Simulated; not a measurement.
# Simulated STM of Au(111)-(√3×√3)R30°-Mn surface alloy, part 3 of 3

Wanted: filled- and empty-state images of Au(111)-(√3×√3)R30°-Mn surface alloy.

Plane-wave DFT, PBE, built-in PAW (the session's first sound run).

So far, work function, upper face (eV): step 2 (relaxing the slab) 5.00; step 3 (band densities for the images) 4.98.

### Step 4. A changed input

Level of this step: plane-wave DFT, PBE, built-in PAW; Tersoff-Hamann images.

A run with a changed input: it repeats the earlier run that gave the images with kpoints.mp_grid.grid from [18, 18, 1] to [4, 4, 1]; its output block differs too.

The input, input.yaml:

```yaml
crystal:
  lattice:
    - [4.9969590753, 0.0, 0.0]
    - [2.4984795376, 4.3274935009, 0.0]
    - [0.0, 0.0, 24.4147672949]
  atoms:
    - { symbol: Au, position: [0.0, 0.0, 0.3481499495] }
    - { symbol: Au, position: [0.3333333333, 0.3333333333, 0.3481499495] }
    - { symbol: Au, position: [0.6666666667, 0.6666666667, 0.3481499495] }
    - { symbol: Au, position: [1.7e-09, 0.6666666667, 0.4446320936] }
    - { symbol: Au, position: [0.3333333317, 1.7e-09, 0.4446320936] }
    - { symbol: Au, position: [0.6666666667, 0.3333333317, 0.4446320936] }
    - { symbol: Au, position: [-0.0031105925, 0.3364439258, 0.5455840523] }
    - { symbol: Au, position: [0.3364439258, 0.6666666667, 0.5455840523] }
    - { symbol: Au, position: [0.6666666667, -0.0031105925, 0.5455840523] }
    - { symbol: Au, position: [0.0, 0.0, 0.6475902074] }
    - { symbol: Au, position: [0.3333333333, 0.3333333333, 0.6475902074] }
    - { symbol: Mn, position: [0.6666666667, 0.6666666667, 0.6416156177], spin: 3.5 }
magnetization:
  spin_polarized: true
kpoints:
  mp_grid: { grid: [4, 4, 1] }
hamiltonian:
  xc: pbe
scf:
  occupations: { method: fermi_dirac, width: 0.05 }
  convergence: { dr2_threshold: 1.0e-09 }
  n_extra_bands: 25
efield:
  axis: 3
  dipole_correction: true
  ramp_position: 0.97
  ramp_width: 0.06
output:
  band_densities: [{ e_range: [-1.0, 0] }, { e_range: [0, 1.0] }]
  write_potential: true
  write_density: true
  volumetric_format: npy
```

The run is started by

```sh
$ dft run input.yaml --threads 4 --pin off --max-ram 12288MiB --backend cpu --events-out ev --progress --plain --runs-dir out
```

Numbers of over 12 decimals in the logs are rounded to 6 here.

Log:

```text
[...]
Crystal: 12 atoms, lattice volume = 527.952 Å³
Basis set: ecut = 420 eV, 10395 PW (Γ)
Bands: 137, of which v1, the nominal top of the filled ones, is band 112 counted from 1 (111 counted from 0)
Symmetry: 6 space group operations
k-points: 4 of 16 (time reversal used)
[...]
Starting moments: Σ|m| = 3.5 μB on 1 of 12 sites
[...]
SCF iter   1: F=—  HF=-148542.082279 eV  |F-HF|=—  |Δ(HF+E_count)|=         —  Δρ=2.87e-2 (↑2.87e-2 ↓2.31e-2)  dr2=1.79e1  dr2_m=7.76e-1  M=3.845 μB ∫|m|=4.480 μB  β_m=1.00  ethr=3.10e-3  p=-0.000 e·Å  D=-2.50e-6 V/Å  ΔV_dip=0.00 eV  dr2_dipole=1.07e0  V_vac-E_F(+/−)=4.34/4.34 eV  ⟨swp⟩=7.0  Hψ=4381  notcnv=0  defer=42
[...]
SCF iter   2: F=—  HF=-148539.718165 eV  |F-HF|=—  |Δ(HF+E_count)|=    2.36e0  Δρ=1.18e-2 (↑1.18e-2 ↓1.07e-2)  dr2=5.56e0  dr2_m=2.55e-2  M=3.977 μB ∫|m|=4.749 μB  β_m=1.00  ethr=3.10e-3  p=0.005 e·Å  D=1.65e-3 V/Å  ΔV_dip=-0.04 eV  dr2_dipole=5.25e-1  V_vac-E_F(+/−)=4.57/4.61 eV  ⟨swp⟩=2.1  Hψ=1826  notcnv=0  defer=111  κ⁻¹=1.0e0(r=1)
[...]
spin=Collinear: Resta preconditioning applied to the charge; magnetization (m = ρ↑ − ρ↓) channel mixes plain (no charge-response kernel on spin).
density mixer auto → broyden: gapped, with many states about μ (density of states about μ 0.63 of a free-electron gas's, 108 screened modes)
SCF iter   3: F=—  HF=-148539.339884 eV  |F-HF|=—  |Δ(HF+E_count)|=   3.78e-1  Δρ=4.71e-3 (↑4.55e-3 ↓4.71e-3)  dr2=8.30e-1  dr2_m=1.09e-3  M=4.258 μB ∫|m|=4.898 μB  β_m=1.00  ethr=2.48e-3  p=-0.045 e·Å  D=-1.56e-2 V/Å  ΔV_dip=0.38 eV  dr2_dipole=3.85e-1  V_vac-E_F(+/−)=5.14/4.76 eV  ⟨swp⟩=2.0  Hψ=1665  notcnv=0  defer=111  κ⁻¹=1.3e-1(r=2)
[...]
SCF iter  20: F=-148539.419822 eV  HF=-148539.419822 eV  |F-HF|=2.91e-10  |Δ(HF+E_count)|=  6.40e-10  Δρ=1.72e-7 (↑1.46e-7 ↓1.72e-7)  dr2=3.20e-10  dr2_m=1.16e-11  M=4.271 μB ∫|m|=4.862 μB  ethr=1.00e-12  p=0.021 e·Å  D=7.07e-3 V/Å  ΔV_dip=-0.17 eV  dr2_dipole=5.55e-11  V_vac-E_F(+/−)=4.98/5.16 eV  ⟨swp⟩=15.1  Hψ=4659  notcnv=0
SCF 1 converged in 20 iterations: F = -148539.419822 eV  dr2 = 3.20e-10
[...]
this state was not tested for a lower state beside it, because the mixer in use, unlike msr1, does not test its closes by its own steps (another_mixer; see scf.mixing.algorithm and scf.lower_state_search)
SCF converged after 20 iterations
Magnetization: 4.2708 μB (114.1354 up, 109.8646 down)
Absolute magnetization: 4.8706 μB (∫|ρ↑−ρ↓|, with the PAW one-centre terms)
[...]
Per-site moments (μB) at R_I (Å): [(-0.011490, 1.190061), (-0.011490, 1.190061), (-0.015168, 1.190061), (0.00254186, 1.190061), (0.00254186, 1.190061), (0.00254186, 1.190061), (0.014465, 1.178955), (0.014465, 1.178955), (0.014465, 1.178955), (-0.00138262, 1.190061), (-0.00138262, 1.190061), (4.208631, 1.182657)]
Free energy (F): -148539.419822 eV
[...]
Internal energy: -148539.356628 eV  (E = F + TS)
E sigma→0 (E₀):  -148539.388225 eV
Entropy (-TS):   -0.063194 eV (-5.266 meV/atom)
Fermi energy:    4.636016 eV
Dipole field:    D = 0.007079 V/Å  (p = 0.020655 e·Å, saw-weighted, corrected)
Work function:   Φ+ = 4.9836 eV   Φ− = 5.1564 eV
[...]
--- Band table (eV; the first three rows and the last of 8) ---
  k-point 0 ↑: bands = [... 108 lower, 2.4447, 2.5641, 2.5641, 3.2652, 4.5854, 7.4370, 7.4370, 7.5291, ... 21 higher]
  k-point 1 ↑: bands = [... 108 lower, 2.6599, 2.7328, 2.8310, 4.1253, 4.5633, 5.0922, 5.9914, 6.1096, ... 21 higher]
  k-point 2 ↑: bands = [... 108 lower, 2.7596, 2.8433, 2.9588, 3.1207, 3.6165, 3.6325, 4.5404, 5.4261, ... 21 higher]
  k-point 3 ↓: bands = [... 108 lower, 3.3410, 3.5342, 4.4993, 4.5795, 4.7706, 5.6276, 5.6318, 5.9291, ... 21 higher]
--- Band densities, each state counted as filled ---
  window                                       electrons  max residual (eV)  cut levels
  e_range: [-1, 0]                   1.000000 + 1.750000             2.0e-6           0
  e_range: [0, 1]                    2.062500 + 3.312500             2.5e-4           0
```

Elapsed: 43 s, on 4 threads of Arm Neoverse V1, shared host; peak memory 1.8 GiB; 2.7 min of CPU time.

```tsv
quantity	this run	earlier run	difference
work function, upper face (eV)	4.984	4.980	0.0040
work function, lower face (eV)	5.156	5.149	0.0070
dipole along the normal (e·Å)	0.02065	0.02029	3.6e-4
total moment (μB)	4.271	4.422	-0.15
decay constant at -1 V (Å⁻¹)	1.191	1.244	-0.053
corrugation at -1 V, setpoint from 3 Å (Å)	0.3949	0.3056	0.089
corrugation at -1 V, setpoint from 3 Å, polarised tip (Å)	0.2804	0.2184	0.062
decay constant at +1 V (Å⁻¹)	1.216	1.130	0.086
corrugation at +1 V, setpoint from 3 Å (Å)	0.07896	0.1433	-0.064
```

What moves beyond 0.01 in its unit (for the dipole 0.5 % and 5e-5 e·Å, for corrugations under 0.1 Å a tenth of their size): corrugation at -1 V, setpoint from 3 Å (+0.0893 Å), decay constant at +1 V (+0.0861 Å⁻¹), total moment (-0.151 μB), corrugation at +1 V, setpoint from 3 Å (-0.0643 Å) and corrugation at -1 V, setpoint from 3 Å, polarised tip (+0.062 Å), among others.

The change shows in the results, which are not taken further.

### Step 5. Varying the input

Another changed input: it repeats the earlier run that gave the images with basis.ecutwfc to 600 eV and crystal.symmetry to detect: false; its output block differs too.

input.yaml: that of step 4 with these lines changed.

```diff
@@ -18,2 +18,3 @@
     - { symbol: Mn, position: [0.6666666667, 0.6666666667, 0.6416156177], spin: 3.5 }
+  symmetry: { detect: false }
 magnetization:
@@ -21,3 +22,3 @@
 kpoints:
-  mp_grid: { grid: [4, 4, 1] }
+  mp_grid: { grid: [18, 18, 1] }
 hamiltonian:
@@ -38 +39,3 @@
   volumetric_format: npy
+basis:
+  ecutwfc: "600 eV"
```

Log:

```text
scf.n_extra_bands = 25 over 112 filled bands (N_el = 224.0): the run solves 137 bands
Engine: dft, aarch64-unknown-linux-gnu
Pseudopotentials: kind: paw
Pseudopotential: Au, paw, valence charge 19, recommended cutoff 420 eV (normal), Au.paw
Pseudopotential: Mn, paw, valence charge 15, recommended cutoff 420 eV (normal), Mn.paw
Functional definition: PBE
  parameter kappa = 0.804
  parameter beta = 0.066725
  exchange = pbe_x(kappa = kappa, mu = beta*pi^2/3)
  correlation = pbe_c(beta = beta)
name one with --spill-dir DIR, on a local disk that has 4.47 GiB free on top of a fifth of its size, which is kept free (a 1 TiB disk: 209.27 GiB free)
with nothing else changed it takes a maximum of at least 12.49 GiB, with nothing to spare, and 13.74 GiB leaves up to a tenth: --max-ram 13.74GiB where that set the maximum, else more of the term that did, and with no share typed, where 13.74 GiB is over 0.88 of the host's memory or its container's limit, a share of 0.88 or more that holds the maximum too (--max-ram-frac F), where one does; The budget is ten eleventh [...]
```

Elapsed: 2.1 s, on 4 threads; peak memory 0.37 GiB.

The program refused the input before any cycle.

### Step 6. What came out

```
work function                                                       : 4.98 eV
filled states, sample bias -0.3 V, setpoint the mean density at 3 Å : corrugation 0.31 Å, highest over Au
filled states, sample bias -0.3 V, setpoint the mean density at 5 Å : corrugation 0.16 Å, highest over Au
filled states, sample bias -1 V, setpoint the mean density at 3 Å   : corrugation 0.31 Å, highest over Au
filled states, sample bias -1 V, setpoint the mean density at 5 Å   : corrugation 0.14 Å, highest over Au
filled states, sample bias -2 V, setpoint the mean density at 3 Å   : corrugation 0.31 Å, highest over Au
filled states, sample bias -2 V, setpoint the mean density at 5 Å   : corrugation 0.13 Å, highest over Au
empty states, sample bias +0.3 V, setpoint the mean density at 3 Å  : corrugation 0.27 Å, highest over Au
empty states, sample bias +0.3 V, setpoint the mean density at 5 Å  : corrugation 0.12 Å, highest over Au
empty states, sample bias +1 V, setpoint the mean density at 3 Å    : corrugation 0.14 Å, highest over Au
empty states, sample bias +1 V, setpoint the mean density at 5 Å    : corrugation 0.059 Å, highest over Au
empty states, sample bias +2 V, setpoint the mean density at 3 Å    : corrugation 0.15 Å, highest over Mn
empty states, sample bias +2 V, setpoint the mean density at 5 Å    : corrugation 0.070 Å, highest over Mn
```

The bright spots lie over Au in the filled states and over Au or, by bias and height, over Mn in the empty states, with corrugations from 0.059 to 0.31 Å. Between 3 and 5 Å the density falls as exp(−2κz) with κ from 1.05 to 1.27 Å⁻¹, so the current drops by a factor of 8.1 to 13 per ångström. A spin-polarised tip changes the corrugation; over all biases run the largest change is from 0.31 to 0.21 Å. The Tersoff-Hamann model takes an s-wave tip and leaves out forces between tip and sample. The in-plane cell was held at the value typed in, not relaxed. The magnetic order is the one reached from the typed start; other orders were not compared. Spin-orbit coupling is left out, which matters for the bands of elements this heavy.

[Logs are printed without paths, hosts, clocks, repeated set-up lines and the standing remarks that a program may print on its own settings, such as how far it seeks lower states.]

[Hosts, paths, dates, database ids (printed as entryN), source tags and the programs' standing remarks are cut or masked in the printed files.]
